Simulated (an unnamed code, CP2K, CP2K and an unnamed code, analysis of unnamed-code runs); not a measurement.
## Levels of V_S (site 1) in Al5AgS8 (F-43m), rung by rung (CP2K and the unnamed code)

We place the charge-transition levels of V_S (site 1) in Al5AgS8 (F-43m) with atom-centred orbitals, then repeat the energies at other levels of method to see what holds. Model: a cell of 56 host atoms with 1 S taken out.

Method: CP2K Gaussian and plane waves DFT, PBEsol, SR-DZVP basis, GTH potentials; charged supercells in a uniform background, point-charge correction with alignment at far sites, in CP2K and the unnamed code.

Most raw output is cut from this account.

## (1) The structure

The cell holds 55 atoms: 20 Al, 4 Ag and 31 S. Cell: a = 10.073 Å, b = 10.073 Å, c = 10.073 Å, α = 90.0°, β = 90.0°, γ = 90.0°. It derives from Al5AgS8 (space group F-43m). Nearest the centre at fractional (0.633, 0.633, 0.633): Al20 at 2.32 Å, Al4 at 2.50 Å, Al12 at 2.50 Å, Al16 at 2.51 Å, S55 at 3.33 Å, S51 at 3.33 Å, S44 at 3.33 Å, S35 at 3.56 Å.

Structure file:

```xyz
55
Lattice="10.0726 0.0000 0.0000 0.0000 0.0000 -10.0726 0.0000 10.0726 0.0000" Properties=species:S:1:pos:R:3 pbc="T T T"
Al    1.2017    6.2350   -3.8346
Al    1.1991    1.1969   -8.8755
Al    6.2390    1.1979   -3.8394
Al    6.2315    6.2340   -8.8714
Al    3.8424    8.8707   -3.8423
Al    3.8321    3.8374   -8.8737
Al    8.8753    3.8370   -3.8355
Al    8.8741    8.8715   -8.8749
Al    3.8352    6.2397   -1.1958
Al    3.8382    1.2007   -6.2341
Al    8.8716    1.1995   -1.1973
Al    8.8739    6.2357   -6.2341
Al    1.1958    8.8747   -1.2029
Al    1.2009    3.8348   -6.2316
Al    6.2322    3.8376   -1.1990
Al    6.2376    8.8785   -6.2426
Al   -0.0012    5.0345    0.0023
Al    0.0024   -0.0008   -5.0352
Al    5.0346    0.0016   -0.0013
Al    5.0372    5.0361   -5.0356
Ag    2.5223    2.5151   -2.5196
Ag    2.5121    7.5554   -7.5514
Ag    7.5527    7.5511   -2.5192
Ag    7.5574    2.5243   -7.5577
S     3.8890    3.8960   -1.1442
S     3.8937    8.9307   -6.1851
S     8.9264    8.9286   -1.1454
S     8.9297    3.8921   -6.1770
S     1.1428    1.1444   -1.1455
S     1.1437    6.1787   -6.1769
S     6.1786    6.1803   -1.1418
S     6.1813    1.1481   -6.1834
S     1.1462    3.8916   -3.8889
S     1.1439    8.9274   -8.9315
S     6.1853    8.9275   -3.8983
S     6.1756    3.8920   -8.9285
S     3.8966    1.1417   -3.8915
S     3.8887    6.1814   -8.9257
S     8.9305    6.1786   -3.8901
S     8.9288    1.1427   -8.9278
S     3.6943    8.7324   -1.3441
S     3.6937    3.6949   -6.3767
S     8.7283    3.6935   -1.3403
S     8.7323    8.7310   -6.3795
S     1.3406    6.3779   -1.3402
S     1.3444    1.3407   -6.3768
S     6.3772    1.3421   -1.3430
S     1.3444    8.7299   -3.6947
S     1.3398    3.6927   -8.7279
S     6.3779    3.6941   -3.6932
S     6.3789    8.7308   -8.7334
S     3.6958    6.3802   -3.6935
S     3.6932    1.3427   -8.7311
S     8.7324    1.3416   -3.6934
S     8.7299    6.3757   -8.7293
```

Screening for the image-charge correction: ε∞ = 6.85, ε0 = 11.47, computed on the host (DFPT, PBEsol (unnamed code)).

The cell's shortest repeat is 10.1 Å.

The lattice comes from a plane-wave relaxation (unnamed code, PBEsol).

## (2) Is the host at rest in this supercell?

The defect-free supercell is relaxed from atoms displaced by 0.05 Å at random. If the crystal tilts or distorts on its own, that energy would otherwise be counted to the defect.

cell.inp

```
&GLOBAL
  PROJECT cell
  RUN_TYPE GEO_OPT
  PRINT_LEVEL LOW
&END GLOBAL
&FORCE_EVAL
  METHOD QS
  &DFT
    BASIS_SET_FILE_NAME BASIS_MOLOPT
    POTENTIAL_FILE_NAME GTH_POTENTIALS
    &MGRID
      CUTOFF 500
      REL_CUTOFF 45
      NGRIDS 5
    &END MGRID
    &QS
      METHOD GPW
      EPS_DEFAULT 1.0E-10
      EXTRAPOLATION USE_PREV_P
    &END QS
    &SCF
      SCF_GUESS ATOMIC
      EPS_SCF 1.0E-5
      MAX_SCF 150
      ADDED_MOS 16
      CHOLESKY OFF
      EPS_EIGVAL 1.0E-7
      &DIAGONALIZATION ON
        ALGORITHM STANDARD
      &END DIAGONALIZATION
      &MIXING ON
        METHOD BROYDEN_MIXING
        ALPHA 0.4
        BETA 1.5
        NBUFFER 8
      &END MIXING
      &SMEAR ON
        METHOD FERMI_DIRAC
        ELECTRONIC_TEMPERATURE [K] 116.045
      &END SMEAR
    &END SCF
    &XC
      &XC_FUNCTIONAL
        &GGA_X_PBE_SOL
        &END GGA_X_PBE_SOL
        &GGA_C_PBE_SOL
        &END GGA_C_PBE_SOL
      &END XC_FUNCTIONAL
    &END XC
    &PRINT
      &KPOINTS ON
      &END KPOINTS
      &MULLIKEN ON
        &EACH
          QS_SCF 0
          GEO_OPT 0
          CELL_OPT 0
          MD 0
        &END EACH
        ADD_LAST NUMERIC
      &END MULLIKEN
      &MO ON
        ENERGIES T
        OCCUPATION_NUMBERS T
        &EACH
          QS_SCF 0
          GEO_OPT 0
          CELL_OPT 0
          MD 0
        &END EACH
        ADD_LAST NUMERIC
      &END MO
    &END PRINT
  &END DFT
  &SUBSYS
    &CELL
      A 10.0726000985 0.0000000000 0.0000000000
      B 0.0000000000 10.0726000985 0.0000000000
      C 0.0000000000 0.0000000000 10.0726000985
      PERIODIC XYZ
    &END CELL
    &COORD
      Al  1.1452561356 3.8452466973 6.2403088634
      Al  1.2165679450 8.8464283744 1.2254123470
      Al  6.2795902215 3.8512735411 1.1962961939
      Al  6.2724001859 8.8562999174 6.2464029833
[... 46 atom lines left out ...]
      S   6.4054669818 3.6552963546 3.7178013786
      S   6.3373503145 8.7386878450 8.7435804403
      S   3.6907489989 3.6753167442 6.3348123823
      S   3.6772676542 8.7127151533 1.2998970965
      S   8.7315932592 3.6521678320 1.3785652669
      S   8.6994250270 8.7672508582 6.3725681658
    &END COORD
    &KIND Al
      BASIS_SET DZVP-MOLOPT-SR-GTH-q3
      POTENTIAL GTH-PBE-q3
    &END KIND
    &KIND Ag
      BASIS_SET DZVP-MOLOPT-SR-GTH-q11
      POTENTIAL GTH-PBE-q11
    &END KIND
    &KIND S
      BASIS_SET DZVP-MOLOPT-SR-GTH-q6
      POTENTIAL GTH-PBE-q6
    &END KIND
    &PRINT
      &ATOMIC_COORDINATES ON
      &END ATOMIC_COORDINATES
      &CELL ON
      &END CELL
    &END PRINT
  &END SUBSYS
  &PRINT
    &FORCES ON
    &END FORCES
  &END PRINT
&END FORCE_EVAL
&MOTION
  &GEO_OPT
    OPTIMIZER BFGS
    MAX_ITER 80
    MAX_FORCE [eV*angstrom^-1] 0.02
    RMS_FORCE [eV*angstrom^-1] 0.02
    MAX_DR 5.0E-2
    RMS_DR 3.0E-2
  &END GEO_OPT
  &PRINT
    &TRAJECTORY ON
    &END TRAJECTORY
    &CELL ON
    &END CELL
    &FORCES ON
    &END FORCES
    &RESTART OFF
    &END RESTART
    &RESTART_HISTORY OFF
    &END RESTART_HISTORY
  &END PRINT
&END MOTION
```

On the command line:

```bash
OMP_NUM_THREADS=1 mpirun -n 8 cp2k.psmp -i cell.inp -o cell.out
```

Run time: 2.4 min. Hardware: 8 MPI ranks of Arm Neoverse N1, shared host; peak memory 3.7 GiB; 19 min of CPU time.

After 7 steps the atoms stand at most 0.01 Å from their symmetric sites, so the symmetric structure holds.

## (3) Band edges

Levels are counted from the valence top, which comes from the defect-free supercell, zone centre alone; the energy of the host comes from the defect-free supercell at the defects' own k-points, so that the host's part of the sampling error cancels.

cell.inp

```
&GLOBAL
  PROJECT cell
  RUN_TYPE ENERGY_FORCE
  PRINT_LEVEL LOW
&END GLOBAL
&FORCE_EVAL
  METHOD QS
  &DFT
    BASIS_SET_FILE_NAME BASIS_MOLOPT
    POTENTIAL_FILE_NAME GTH_POTENTIALS
    &MGRID
      CUTOFF 500
      REL_CUTOFF 45
      NGRIDS 5
    &END MGRID
    &QS
      METHOD GPW
      EPS_DEFAULT 1.0E-10
    &END QS
    &SCF
      SCF_GUESS ATOMIC
      EPS_SCF 1.0E-6
      MAX_SCF 150
      ADDED_MOS 16
      CHOLESKY OFF
      EPS_EIGVAL 1.0E-7
      &DIAGONALIZATION ON
        ALGORITHM STANDARD
      &END DIAGONALIZATION
      &MIXING ON
        METHOD BROYDEN_MIXING
        ALPHA 0.4
        BETA 1.5
        NBUFFER 8
      &END MIXING
      &SMEAR ON
        METHOD FERMI_DIRAC
        ELECTRONIC_TEMPERATURE [K] 116.045
      &END SMEAR
    &END SCF
    &XC
      &XC_FUNCTIONAL
        &GGA_X_PBE_SOL
        &END GGA_X_PBE_SOL
        &GGA_C_PBE_SOL
        &END GGA_C_PBE_SOL
      &END XC_FUNCTIONAL
    &END XC
    &PRINT
      &KPOINTS ON
      &END KPOINTS
      &MULLIKEN ON
        &EACH
          QS_SCF 0
          GEO_OPT 0
          CELL_OPT 0
          MD 0
        &END EACH
        ADD_LAST NUMERIC
      &END MULLIKEN
      &MO ON
        ENERGIES T
        OCCUPATION_NUMBERS T
        &EACH
          QS_SCF 0
          GEO_OPT 0
          CELL_OPT 0
          MD 0
        &END EACH
        ADD_LAST NUMERIC
      &END MO
      &E_DENSITY_CUBE ON
        STRIDE 2 2 2
        &EACH
          QS_SCF 0
          GEO_OPT 0
          CELL_OPT 0
          MD 0
        &END EACH
        ADD_LAST NUMERIC
      &END E_DENSITY_CUBE
      &V_HARTREE_CUBE ON
        STRIDE 2 2 2
        &EACH
          QS_SCF 0
          GEO_OPT 0
          CELL_OPT 0
          MD 0
        &END EACH
        ADD_LAST NUMERIC
      &END V_HARTREE_CUBE
    &END PRINT
  &END DFT
  &SUBSYS
    &CELL
      A 10.0726000985 0.0000000000 0.0000000000
      B 0.0000000000 10.0726000985 0.0000000000
      C 0.0000000000 0.0000000000 10.0726000985
      PERIODIC XYZ
    &END CELL
    &COORD
      Al  1.2017084582 3.8345998154 6.2350047439
      Al  1.1991274582 8.8754658154 1.1968977439
      Al  6.2390324582 3.8393978154 1.1979177439
      Al  6.2314694582 8.8714378154 6.2340347439
[... 46 atom lines left out ...]
      S   6.3778914582 3.6932138154 3.6941437439
      S   6.3789314582 8.7334058154 8.7308417439
      S   3.6957834582 3.6935488154 6.3802007439
      S   3.6932104582 8.7310618154 1.3427117439
      S   8.7323594582 3.6933988154 1.3415817439
      S   8.7299074582 8.7293488154 6.3756957439
    &END COORD
    &KIND Al
      BASIS_SET DZVP-MOLOPT-SR-GTH-q3
      POTENTIAL GTH-PBE-q3
    &END KIND
    &KIND Ag
      BASIS_SET DZVP-MOLOPT-SR-GTH-q11
      POTENTIAL GTH-PBE-q11
    &END KIND
    &KIND S
      BASIS_SET DZVP-MOLOPT-SR-GTH-q6
      POTENTIAL GTH-PBE-q6
    &END KIND
    &PRINT
      &ATOMIC_COORDINATES ON
      &END ATOMIC_COORDINATES
      &CELL ON
      &END CELL
    &END PRINT
  &END SUBSYS
  &PRINT
    &FORCES ON
    &END FORCES
  &END PRINT
&END FORCE_EVAL
```

On the command line:

```bash
OMP_NUM_THREADS=1 mpirun -n 2 cp2k.psmp -i cell.inp -o cell.out
```

The job ended after 1.7 min (2 MPI ranks; peak memory 2.2 GiB).

The gap at this level is 1.46 eV.

Test of the sampling: at the zone centre alone the host's energy lies 24 meV an atom above its value on a shifted 2×2×2 mesh, both taken in plane waves, a warning that formation energies at this sampling may be off by tenths of an eV.

## (4) Relaxing each charge state

Each state starts from the atoms near the defect displaced at random, so that no symmetry of the ideal site is imposed. An odd electron count needs spin polarisation, and the total moment is held fixed to keep the state apart from its neighbours in spin. Charge −1 is shown in full.

defect.inp

```
&GLOBAL
  PROJECT defect
  RUN_TYPE GEO_OPT
  PRINT_LEVEL LOW
&END GLOBAL
&FORCE_EVAL
  METHOD QS
  &DFT
    BASIS_SET_FILE_NAME BASIS_MOLOPT
    POTENTIAL_FILE_NAME GTH_POTENTIALS
    UKS T
    MULTIPLICITY 2
    CHARGE -1
    &MGRID
      CUTOFF 500
      REL_CUTOFF 45
      NGRIDS 5
    &END MGRID
    &QS
      METHOD GPW
      EPS_DEFAULT 1.0E-10
      EXTRAPOLATION USE_PREV_P
    &END QS
    &SCF
      SCF_GUESS ATOMIC
      EPS_SCF 1.0E-5
      MAX_SCF 150
      ADDED_MOS 16 16
      CHOLESKY OFF
      EPS_EIGVAL 1.0E-7
      &DIAGONALIZATION ON
        ALGORITHM STANDARD
      &END DIAGONALIZATION
      &MIXING ON
        METHOD BROYDEN_MIXING
        ALPHA 0.2
        BETA 1.5
        NBUFFER 8
      &END MIXING
      &SMEAR ON
        METHOD FERMI_DIRAC
        ELECTRONIC_TEMPERATURE [K] 116.045
        FIXED_MAGNETIC_MOMENT 1
      &END SMEAR
    &END SCF
    &XC
      &XC_FUNCTIONAL
        &GGA_X_PBE_SOL
        &END GGA_X_PBE_SOL
        &GGA_C_PBE_SOL
        &END GGA_C_PBE_SOL
      &END XC_FUNCTIONAL
    &END XC
    &PRINT
      &KPOINTS ON
      &END KPOINTS
      &MULLIKEN ON
        &EACH
          QS_SCF 0
          GEO_OPT 0
          CELL_OPT 0
          MD 0
        &END EACH
        ADD_LAST NUMERIC
      &END MULLIKEN
      &MO ON
        ENERGIES T
        OCCUPATION_NUMBERS T
        &EACH
          QS_SCF 0
          GEO_OPT 0
          CELL_OPT 0
          MD 0
        &END EACH
        ADD_LAST NUMERIC
      &END MO
      &E_DENSITY_CUBE ON
        STRIDE 2 2 2
        &EACH
          QS_SCF 0
          GEO_OPT 0
          CELL_OPT 0
          MD 0
        &END EACH
        ADD_LAST NUMERIC
      &END E_DENSITY_CUBE
      &V_HARTREE_CUBE ON
        STRIDE 2 2 2
        &EACH
          QS_SCF 0
          GEO_OPT 0
          CELL_OPT 0
          MD 0
        &END EACH
        ADD_LAST NUMERIC
      &END V_HARTREE_CUBE
    &END PRINT
  &END DFT
  &SUBSYS
    &CELL
      A 10.0726000985 0.0000000000 0.0000000000
      B 0.0000000000 10.0726000985 0.0000000000
      C 0.0000000000 0.0000000000 10.0726000985
      PERIODIC XYZ
    &END CELL
    &COORD
      Al  1.2017084582 3.8345998154 6.2350047439
      Al  1.1991274582 8.8754658154 1.1968977439
      Al  6.2390324582 3.8393978154 1.1979177439
      Al  6.2223465695 8.9202402258 6.2967651005
      Al  3.8175189651 3.8681519708 8.9421930891
      Al  3.8575061124 8.9495047355 3.8349596212
      Al  8.9216822368 3.8832275620 3.7926996378
      Al  8.8211079140 8.8168890862 8.8564709079
      Al  3.8351914582 1.1958338154 6.2397267439
      Al  3.8382444582 6.2340808154 1.2007237439
      Al  8.8716294582 1.1972678154 1.1994507439
      Al  8.9131111662 6.1747545423 6.1991095280
      Al  1.1958444582 1.2028728154 8.8746927439
      Al  1.2008574582 6.2315698154 3.8348397439
      Al  6.2322394582 1.1990298154 3.8376467439
      Al  6.2430791532 6.3208475350 8.8626555176
      Al  -0.0011765418 -0.0022701846 5.0345237439
      Al  0.0024424582 5.0351878154 -0.0007542561
      Al  5.0346484582 0.0013198154 0.0016177439
      Al  5.1019853390 5.0531710253 4.9925885954
      Ag  2.5223054582 2.5195628154 2.5151437439
      Ag  2.5514319391 7.5056796308 7.5028081508
      Ag  7.6103207167 2.5223076095 7.6065516933
      Ag  7.6166825496 7.5603649376 2.5780213324
      S   3.8889784582 1.1441668154 3.8959687439
      S   3.8198058678 6.1994691510 8.9576433628
      S   8.9264134582 1.1454358154 8.9286247439
      S   8.9492224212 6.2099003005 3.9623491748
      S   1.1428224582 1.1454568154 1.1444027439
      S   1.1437054582 6.1769078154 6.1787067439
      S   6.1785554582 1.1418368154 6.1803437439
      S   6.1813244582 6.1834488154 1.1481167439
      S   1.1462254582 3.8889308154 3.8915947439
      S   1.1438834582 8.9314588154 8.9273707439
      S   6.2203959943 3.9528958400 8.9743144259
      S   6.1629413887 8.8821241618 3.8280437633
      S   3.8965754582 3.8915198154 1.1417007439
      S   3.9439903583 8.8723634757 6.2038612388
      S   8.9079550424 3.8329695934 6.2298311757
      S   8.9288004582 8.9278248154 1.1427427439
      S   3.6942804582 1.3440868154 8.7323527439
      S   3.6333802318 6.4104394576 3.7352394816
      S   8.7282584582 1.3402668154 3.6935457439
      S   8.7842681268 6.3187640890 8.7276430436
      S   1.3405744582 1.3402208154 6.3779437439
      S   1.3443994582 6.3767588154 1.3406517439
      S   6.3771724582 1.3430228154 1.3421077439
      S   1.3443994582 3.6946768154 8.7298967439
      S   1.3398274582 8.7278598154 3.6926537439
      S   6.4557832102 3.7042767834 3.7086518699
      S   6.4437333857 8.7737723847 8.7547425865
      S   3.6540403380 3.7159500052 6.3157360357
      S   3.6932104582 8.7310618154 1.3427117439
      S   8.7323594582 3.6933988154 1.3415817439
      S   8.7079808815 8.7568586370 6.3038456573
    &END COORD
    &KIND Al
      BASIS_SET DZVP-MOLOPT-SR-GTH-q3
      POTENTIAL GTH-PBE-q3
    &END KIND
    &KIND Ag
      BASIS_SET DZVP-MOLOPT-SR-GTH-q11
      POTENTIAL GTH-PBE-q11
    &END KIND
    &KIND S
      BASIS_SET DZVP-MOLOPT-SR-GTH-q6
      POTENTIAL GTH-PBE-q6
    &END KIND
    &PRINT
      &ATOMIC_COORDINATES ON
      &END ATOMIC_COORDINATES
      &CELL ON
      &END CELL
    &END PRINT
  &END SUBSYS
  &PRINT
    &FORCES ON
    &END FORCES
  &END PRINT
&END FORCE_EVAL
&MOTION
  &GEO_OPT
    OPTIMIZER BFGS
    MAX_ITER 80
    MAX_FORCE [eV*angstrom^-1] 0.03
    RMS_FORCE [eV*angstrom^-1] 0.03
    MAX_DR 5.0E-2
    RMS_DR 3.0E-2
  &END GEO_OPT
  &PRINT
    &TRAJECTORY ON
    &END TRAJECTORY
    &CELL ON
    &END CELL
    &FORCES ON
    &END FORCES
    &RESTART OFF
    &END RESTART
    &RESTART_HISTORY OFF
    &END RESTART_HISTORY
  &END PRINT
&END MOTION
```

On the command line:

```bash
OMP_NUM_THREADS=1 mpirun -n 2 cp2k.psmp -i defect.inp -o defect.out
```

Run time: 27 min. Hardware: 2 MPI ranks; peak memory 3.2 GiB.

The trajectory file begins after the first move, so step 0 below is not the start; the moves count from the displaced start. The last entry is the final structure solved once more.

Relaxation path:

```
step  energy less that of the first step (eV)
   0                                   0.0000
   1                                  -0.1633
   2                                  -0.2118
   3                                  -0.2587
   4                                  -0.2763
   5                                  -0.2858
   6                                  -0.2882
   7                                  -0.2882
```

The atoms that moved most (Å):

```
atom      dx      dy      dz  length
Al20   0.136   0.183   0.245   0.335
Al16   0.009  -0.065   0.167   0.180
Al12   0.115   0.072   0.051   0.145
 S44  -0.101   0.065  -0.047   0.129
 Al6  -0.025  -0.125  -0.003   0.127
 S51  -0.054  -0.089  -0.072   0.127
 Al4   0.035   0.112  -0.044   0.126
Ag22   0.008   0.090   0.086   0.125
```

The atoms nearest to the centre after the run:

```
atom  distance (Å)
Al20         1.977
Al12         2.657
Al16         2.657
 Al4         2.659
 S44         3.258
 S55         3.259
 S51         3.260
 S38         3.538
 S35         3.538
 S26         3.540
 S36         3.542
 S28         3.543
 S39         3.545
```

Energies on the run's own zero. States near gap, by row:

```
spin  k  band  energy (eV)  filled by count
  up  0   142        4.863                1
  up  0   143        5.035                1
  up  0   144        5.036                1
  up  0   145        5.146                1
  up  0   146        6.648                1
  up  0   147        6.859                0
  up  0   148         6.86                0
  up  0   149        7.183                0
  up  0   150        7.449                0
down  0   141        4.707                1
down  0   142        4.881                1
down  0   143         5.04                1
down  0   144        5.041                1
down  0   145        5.168                1
down  0   146        6.865                0
down  0   147        6.871                0
down  0   148        6.872                0
down  0   149        7.213                0
```

The states that were run, at the zone centre alone, on 2 MPI ranks of Arm Neoverse N1, shared host:

```
charge  moment (μB)    outcome  structures computed  largest displacement of a host atom from its site (Å)  lowest empty less highest filled level (eV)    time
     0            0  converged                    8                                                   0.44                                         1.70  10 min
    +2            0  converged                   13                                                   1.60                                         1.15  18 min
    −1            1  converged                    8                                                   0.36                                         0.21  27 min
    +1            1  converged                    7                                                   0.27                                         0.67  28 min
```

Against the host's sites the lattice moves most at charge +2 (1.60 Å); the smallest move among the states is 0.27 Å.

(Part 1 of 3 ends here.)

[Logs are printed without paths, hosts, clocks, repeated set-up lines and the standing remarks that a program may print on its own settings, such as how far it seeks lower states.]

[Hosts, paths, dates, database ids (printed as entryN), source tags and the programs' standing remarks are cut or masked in the printed files.]

[For some hosts the program warned that the k-mesh of the response run may be too coarse for force constants and the static dielectric constant; such warnings are not shown here.]

[Charge tables in the logs are Mulliken or Hirshfeld populations, whose sizes and signs can differ; where basis functions stand at a vacancy, SIESTA counts their charge against the missing atom's valence.]

[In relaxation paths of CP2K, step 0 can be the structure after the first move, since the trajectory file begins there, and the last row can be the final structure solved once more.]
